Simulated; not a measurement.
## Generalised stacking fault on (111) (glide set) of a Ge-Si solid solution (72 atoms): cheaper and dearer calculations compared

One fixed geometry of generalised stacking fault on (111) (glide set) of a Ge-Si solid solution (72 atoms) is solved on a ladder of settings. A setting counts as converged where the r.m.s. difference of forces stays under 1 % of the r.m.s. force.

Program: an electronic-structure code. Level of theory: Kohn-Sham DFT, PBE, PAW (set soft_2), plane waves. Results are calculated unless marked as measured.

Most raw output is cut from this account.

**1. The starting structure**

The cell holds 72 atoms: 51 Ge and 21 Si. Cell: a = 6.849 Å, b = 11.862 Å, c = 19.579 Å, α = 90.0°, β = 88.3°, γ = 90.0°. It derives from Ge and Si. Diamond-structure Ge lattice (a = 5.5919 Å, the value set for the mixture), cell with z along [111], 1 x 3 x 2 periods; the third cell vector is tilted by 0.083 of 1/2[11-2] and lengthened by 0.2 Å, so the cell holds one fault (glide set); displaced by a Gaussian of 0.01 Å; 21 of 72 Ge sites given to Si at random (lattice constant by Vegard's rule between Ge and Si).

What the set-up can't give: The host structure and its lattice constant were typed by rule, without a check against the phase diagram.

**2. Plane-wave single point**

The first run fixes the reference, at a cutoff of 420 eV.

The input, input.yaml:

```yaml
crystal:
  lattice:
    - [6.84865, 0.0, 0.0]
    - [0.0, 11.86221, 0.0]
    - [0.5707, 0.0, 19.57091]
  atoms:
    - { symbol: Ge, position: [0.49677, 0.16762, 0.0209] }
    - { symbol: Ge, position: [0.48619, 0.16677, 0.14499] }
    - { symbol: Ge, position: [0.81705, 0.16683, 0.18546] }
    - { symbol: Si, position: [0.8059, 0.16645, 0.30862] }
    - { symbol: Si, position: [0.99902, 0.00021, 0.02095] }
    - { symbol: Ge, position: [0.98785, 0.99899, 0.14373] }
    - { symbol: Si, position: [0.31558, 0.9999, 0.18511] }
    - { symbol: Ge, position: [0.30509, 0.00087, 0.31042] }
[... 60 atom lines left out ...]
    - { symbol: Si, position: [0.0949, 0.4992, 0.8467] }
    - { symbol: Si, position: [0.08781, 0.50099, 0.96973] }
    - { symbol: Ge, position: [0.09698, 0.83368, 0.84522] }
    - { symbol: Si, position: [0.08514, 0.83374, 0.969] }
kpoints:
  mp_grid: { grid: [2, 1, 1] }
hamiltonian:
  xc: pbe
scf:
  occupations: { method: gaussian, width: 0.025 }
output:
  forces: true
  stress: true
  populations: true
  dos:
    method: { smearing: { sigma: 0.1 } }
    de: 0.1
    projected: { site_lists: { Ge: [Ge], Si: [Si] } }
  eigenvalues: true
  write_density: true
  write_potential: true
  volumetric_format: npy
  elf: true
```

Launch:

```bash
> dft run input.yaml --threads 8 --pin off --max-ram 15872MiB --backend cpu --events-out ev --progress --plain --runs-dir out
```

Run time: 15 s. Hardware: 8 threads of AMD EPYC 9R45, shared host; peak memory 6.8 GiB; 1.9 min of CPU time.

Read from the output:

```yaml
free_energy: -232384.2582 eV
free_energy_per_atom: -3227.5591 eV/atom
scf_cycles: 13
pressure: 3.276 GPa
r_m_s_force_component: 0.4746 eV/Å
longest_force: 1.909 eV/Å
fermi_energy: 8.315 eV
spacing_of_highest_filled_and_lowest_empty_level: 0.1846 eV
spilling_of_the_projection: 0.002355
```

The r.m.s. force component of 0.47 eV/Å and the pressure of 3.3 GPa set the scale for the differences below.

**3. Functional revPBE**

This functional strengthens the gradient correction of exchange, which tends to weaken binding against PBE.

This step: Kohn-Sham DFT, revPBE, PAW (set soft_2), plane waves.

input.yaml, as its differences from that of step 2:

```diff
@@ -10,3 +10,3 @@
 hamiltonian:
-  xc: pbe
+  xc: revpbe
 scf:
@@ -22,5 +22 @@
   eigenvalues: true
-  write_density: true
-  write_potential: true
-  volumetric_format: npy
-  elf: true
```

Run time: 14 s. Hardware: 8 threads; peak memory 6.8 GiB.

Forces differ from the reference by 11 meV/Å r.m.s., 2.3 % of their size; the pressure by +1.3 GPa and the gap by +0.0061 eV.

**4. Cutoff 250 eV**

A lower cutoff means fewer plane waves; the question is what that does to the forces. It goes from 420 to 250 eV.

This step: Kohn-Sham DFT, PBE, PAW (set soft_2), plane waves.

input.yaml, the sections that differ from step 3:

```yaml
hamiltonian:
  xc: pbe
output:
  forces: true
  stress: true
  populations: intrinsic
  dos:
    method: { smearing: { sigma: 0.15 } }
    de: 0.1
    projected: { site_lists: { Ge: [Ge], Si: [Si] } }
  eigenvalues: true
basis:
  ecutwfc: "250 eV"
# crystal, kpoints, scf: as in step 3
```

It took 6.5 s on 8 threads; peak memory 3.7 GiB; 47 s of CPU time.

The program notes that the cutoff lies under the one recommended for these potentials.

Forces differ from the reference by 20 meV/Å r.m.s., 4.3 % of their size, over a tolerance of 1 %; the energy by +886 meV/atom and the pressure by +0.49 GPa. The setting is coarser than the default on purpose.

**5. Support functions low**

The cell is solved in localised support functions. The level low gives here a grid of 30×54×90 points and a radius of 4.19 Å.

This step: Kohn-Sham DFT, PBE, PAW (set soft_2), localised support functions (low).

input.yaml, the sections that differ from step 4:

```yaml
scf:
  occupations: { method: gaussian, width: 0.025 }
  eigensolver: { kind: { support_functions: { accuracy: low } } }
  mixing: { beta: 0.4 }
  max_iter: 150
output:
  forces: true
  stress: true
  eigenvalues: true
# crystal, kpoints, hamiltonian: as in step 4
# basis: removed
```

Run time: 38 s. Hardware: 8 threads; peak memory 2.6 GiB.

The program notes that the band table was not solved further than the SCF left it and it switched symmetry off.

Keys that differ from the reference: support_functions.accuracy = "low", scf.max_iter = 150 and scf.mixing.beta = 0.4.

Forces differ from the reference by 0.23 meV/Å r.m.s., 0.049 % of their size, well within a tolerance of 1 %; the energy by -1.1 meV/atom. It took 38 s and 11 cycles; the reference's time can't be set against it, since the two runs asked for unlike analyses.

**6. Γ point alone**

Dropping to Γ tests how far the cell itself samples the zone.

This step: Kohn-Sham DFT, PBE, PAW (set soft_2), plane waves.

input.yaml, the sections that differ from step 5:

```yaml
kpoints:
  mp_grid: { grid: [1, 1, 1] }
scf:
  occupations: { method: gaussian, width: 0.025 }
output:
  forces: true
  stress: true
  populations: intrinsic
  dos:
    method: { smearing: { sigma: 0.15 } }
    de: 0.1
    projected: { site_lists: { Ge: [Ge], Si: [Si] } }
  eigenvalues: true
# crystal, hamiltonian: as in step 5
```

Elapsed: 6.1 s, on 8 threads; peak memory 2.4 GiB.

Forces differ from the reference by 185 meV/Å r.m.s., 39 % of their size, far over a tolerance of 1 %; the energy by +30 meV/atom, the pressure by -0.39 GPa and the gap by +0.037 eV. The setting is coarser than the default on purpose.

**7. Functional r2SCAN (500 eV)**

The meta-GGA r2SCAN uses the kinetic energy density as well as the density and its gradient. Besides, the cutoff goes from 420 to 500 eV.

This step: Kohn-Sham DFT, r2SCAN, PAW (set soft_2), plane waves.

input.yaml, the sections that differ from step 6:

```yaml
kpoints:
  mp_grid: { grid: [2, 1, 1] }
hamiltonian:
  xc: r2scan
output:
  forces: true
  stress: true
  populations: intrinsic
  dos:
    method: { smearing: { sigma: 0.08 } }
    de: 0.1
    projected: { site_lists: { Ge: [Ge], Si: [Si] } }
  eigenvalues: true
# crystal, scf: as in step 6
```

Wall time 23 s (8 threads); peak memory 11 GiB; 2.9 min of CPU time.

Forces differ from the reference by 31 meV/Å r.m.s., 6.4 % of their size; the pressure by -2.6 GPa and the gap by -0.025 eV. It took 23 s and 11 cycles; the reference's time can't be set against it, since the two runs asked for unlike analyses.

**8. Dispersion D3(BJ)+ATM**

Semilocal functionals miss long-range dispersion, so a term for it is added. Such a term doesn't depend on the density, so the levels stay.

This step: Kohn-Sham DFT, PBE+D3(BJ) with three-body term, PAW (set soft_2), plane waves.

input.yaml, the sections that differ from step 7:

```yaml
hamiltonian:
  xc: pbe
  dispersion: d3bjatm
output:
  forces: true
  stress: true
  populations: true
  dos:
    method: { smearing: { sigma: 0.15 } }
    de: 0.1
    projected: { site_lists: { Ge: [Ge], Si: [Si] } }
  eigenvalues: true
# crystal, kpoints, scf: as in step 7
```

It took 14 s on 8 threads; peak memory 6.8 GiB; 1.8 min of CPU time.

Forces differ from the reference by 64 meV/Å r.m.s., 13 % of their size; the pressure by -1.7 GPa.

**9. Another try, on a changed input**

A doubtful change is made on purpose, to see how the program answers.

This step: Kohn-Sham DFT, PBE+U, PAW (set soft_2), plane waves.

input.yaml, the sections that differ from step 8:

```yaml
hamiltonian:
  xc: pbe
  hubbard: { sites: [{ species: Si, l: p, u_eff: -5.0 }] }
scf:
  occupations: { method: gaussian, width: 0.025 }
  max_iter: 60
output:
  forces: true
# crystal, kpoints: as in step 8
```

Run time: 11 s. Hardware: 8 threads; peak memory 7.4 GiB.

The SCF closed, but on a changed input, so its numbers are not taken as the system's.

The fault in the input: a negative U (hamiltonian.hubbard.sites = [{"species": "Si", "l": "p", "u_eff": -5.0}]). The fix is to take out hamiltonian.hubbard.sites.

Against the plane-wave single point:

| Item | Value |
| --- | --- |
| r.m.s. difference of force components | 20.2 meV/Å |
| longest difference of force vectors | 91.98 meV/Å |
| force difference over r.m.s. force | 4.256 % |

**10. Another setting: crystal.symmetry.detect = false**

Changed here: crystal.symmetry.detect = false.

This step: Kohn-Sham DFT, PBE, PAW (set soft_2), plane waves.

The input, input.yaml:

```yaml
crystal:
  lattice:
    - [6.84865, 0.0, 0.0]
    - [0.0, 11.86221, 0.0]
    - [0.5707, 0.0, 19.57091]
  atoms:
    [... the 72 atom lines of step 2 ...]
  symmetry: { detect: false }
kpoints:
  mp_grid: { grid: [2, 1, 1] }
hamiltonian:
  xc: pbe
scf:
  occupations: { method: gaussian, width: 0.025 }
output:
  forces: true
  stress: true
  populations: intrinsic
  dos:
    method: { smearing: { sigma: 0.08 } }
    de: 0.1
    projected: { site_lists: { Ge: [Ge], Si: [Si] } }
  eigenvalues: true
```

The job ended after 14 s (8 threads; peak memory 6.9 GiB; 1.8 min of CPU time).

Forces differ from the reference by 0.001 meV/Å r.m.s., 2.0e-4 % of their size.

**11. The ladder side by side**

Each row is set against the plane-wave reference (Kohn-Sham DFT, PBE, PAW (set soft_2), plane waves; r.m.s. force component 0.475 eV/Å). Energies are set beside the reference only for runs with its functional, potentials and electron count. The program adds a Pulay correction for the finite basis to its stress, so pressure follows the cutoff otherwise than in a code without one. Times are for 8 threads of AMD EPYC 9R45, shared host. The reference's time includes the DOS, ELF and grids, which some other runs skip.

```tsv
run	Δ force, r.m.s. (meV/Å)	share of r.m.s. force (%)	Δ energy (meV/atom)	Δ pressure (GPa)	Δ gap (eV)	cycles	time	host memory (GiB)
reference	-	-	-	-	-	13	15 s	6.8
functional revPBE	11.1	2.33	-	1.28	0.0061	13	14 s	6.8
cutoff 250 eV	20.5	4.32	886	0.485	-0.0045	10	6.5 s	3.7
support functions low	0.23	0.0485	-1.06	0.0059	0	11	38 s	2.6
Γ point alone	185	39.0	29.9	-0.391	0.0368	12	6.1 s	2.4
functional r2SCAN (500 eV)	30.6	6.44	-	-2.57	-0.0245	11	23 s	11
dispersion D3(BJ)+ATM	63.6	13.4	-	-1.70	0	13	14 s	6.8
crystal.symmetry.detect = false	0.001	2.0e-4	-	0	0	13	14 s	6.9
```

**12. What the reference run shows**

The comparisons rest on this run, so its electronic structure is set out here.

Neighbours are counted within 2.77 Å (Ge-Ge), 2.77 Å (Ge-Si), 2.77 Å (Si-Si).

Length of the force by element and coordination:

```tsv
element	coordination	atoms	mean length of the force (eV/Å)	spread	least	most
Ge	all	51	0.605	0.392	0.146	1.91
Ge	3	5	1.67	0.174	1.42	1.91
Ge	4	46	0.489	0.172	0.146	0.836
Si	all	21	0.864	0.554	0.106	1.77
Si	3	7	1.61	0.119	1.48	1.77
Si	4	14	0.489	0.180	0.106	0.798
```

Löwdin charges by element and coordination (they lack the spilled electrons, 0.026 e an atom on average):

```tsv
element	coordination	atoms	mean charge (e)	spread	least	most
Ge	all	51	0.0072	0.0181	-0.0483	0.0375
Ge	3	5	-0.0178	0.0177	-0.0483	0.0018
Ge	4	46	0.0099	0.0159	-0.0353	0.0375
Si	all	21	0.0721	0.0166	0.0398	0.109
Si	3	7	0.0628	0.0123	0.0451	0.0837
Si	4	14	0.0767	0.0166	0.0398	0.109
```

States in the cell by windows of 1 eV, zero at the Fermi level; the larger projections on atomic orbitals stand beside the total:

```tsv
from (eV)	to (eV)	total	Ge p	Si p	Ge s	Si s
-18	-14	0.0	0.0	0.0	0.0	0.0
-14	-13	0.9	0.0	0.0	0.7	0.1
-13	-12	9.2	1.4	0.5	6.2	1.1
-12	-11	21.7	4.2	1.5	13.2	2.7
-11	-10	25.5	5.4	2.0	13.5	4.5
-10	-9	14.8	3.3	1.4	6.0	4.1
-9	-8	15.4	4.9	1.7	6.8	2.0
-8	-7	23.1	8.1	3.4	7.3	4.1
-7	-6	17.5	6.3	2.6	5.1	3.3
-6	-5	7.8	3.3	1.4	2.0	1.1
-5	-4	35.4	22.7	9.0	2.3	1.2
-4	-3	40.5	27.1	11.3	1.2	0.6
-3	-2	45.8	30.9	13.2	0.9	0.5
-2	-1	22.8	15.4	6.6	0.3	0.2
-1	0	7.4	4.6	2.1	0.4	0.2
0	1	30.1	11.1	6.4	7.8	2.6
1	2	40.1	16.9	8.2	7.4	3.4
2	3	39.5	18.7	9.0	4.7	2.2
```

Between -26 and -18 eV lie 510 more states.

The levels nearest the highest filled one (over half full), pooled over k-points and spins:

```tsv
level less the highest filled one (eV)	occupation
-0.681	2
-0.669	2
-0.541	2
-0.515	2
-0.446	2
0	2
0.185	0
0.229	0
0.258	0
0.314	0
0.389	0
0.393	0
```

ELF in the ca plane at fractional y = 0.000, with atoms of Si and Ge within 0.2 Å of it. It is the smooth field of the valence electrons, not physical close to the nuclei.

Values, 10 rows by 16 columns, each cell a mean:
```
0.23 0.25 0.16 0.02 0.05 0.03 0.14 0.26 0.12 0.58 0.06 0.29 0.08 0.02 0.03 0.01
0.35 0.37 0.10 0.08 0.28 0.23 0.30 0.64 0.42 0.51 0.30 0.35 0.06 0.07 0.16 0.09
0.09 0.11 0.03 0.19 0.32 0.37 0.68 0.75 0.62 0.16 0.24 0.19 0.03 0.25 0.36 0.42
0.02 0.03 0.02 0.21 0.16 0.24 0.79 0.35 0.40 0.04 0.03 0.03 0.03 0.29 0.11 0.49
0.10 0.24 0.14 0.33 0.46 0.39 0.67 0.42 0.39 0.03 0.07 0.10 0.06 0.36 0.19 0.50
0.30 0.49 0.55 0.46 0.56 0.45 0.24 0.37 0.19 0.04 0.33 0.45 0.38 0.51 0.62 0.45
0.34 0.33 0.73 0.36 0.14 0.28 0.03 0.05 0.03 0.05 0.43 0.36 0.76 0.25 0.36 0.20
0.49 0.64 0.71 0.41 0.22 0.25 0.02 0.05 0.05 0.07 0.50 0.42 0.79 0.17 0.23 0.15
0.50 0.75 0.45 0.31 0.35 0.15 0.05 0.30 0.31 0.28 0.69 0.80 0.54 0.35 0.37 0.10
0.22 0.28 0.20 0.05 0.09 0.03 0.11 0.32 0.25 0.56 0.30 0.52 0.16 0.15 0.16 0.03
```
Columns run along c (16.0 Å, from fractional 0.11 to 0.92 of the cell), rows up along a (6.8 Å). Atoms in or near the plane, at fractional coordinates: Ge at (0.14, 0.99), Si at (0.19, 0.32), Ge at (0.31, 0.31), Ge at (0.35, 0.64), Si at (0.47, 0.63), Ge at (0.52, 0.96), Ge at (0.64, 0.94), Si at (0.68, 0.27), Ge at (0.80, 0.27), Ge at (0.85, 0.60).

[end of part 1 of 2]

[Logs are printed without paths, hosts, clocks, repeated set-up lines and the standing remarks that a program may print on its own settings, such as how far it seeks lower states.]

[Hosts, paths, dates, database ids (printed as entryN), source tags and the programs' standing remarks are cut or masked in the printed files.]
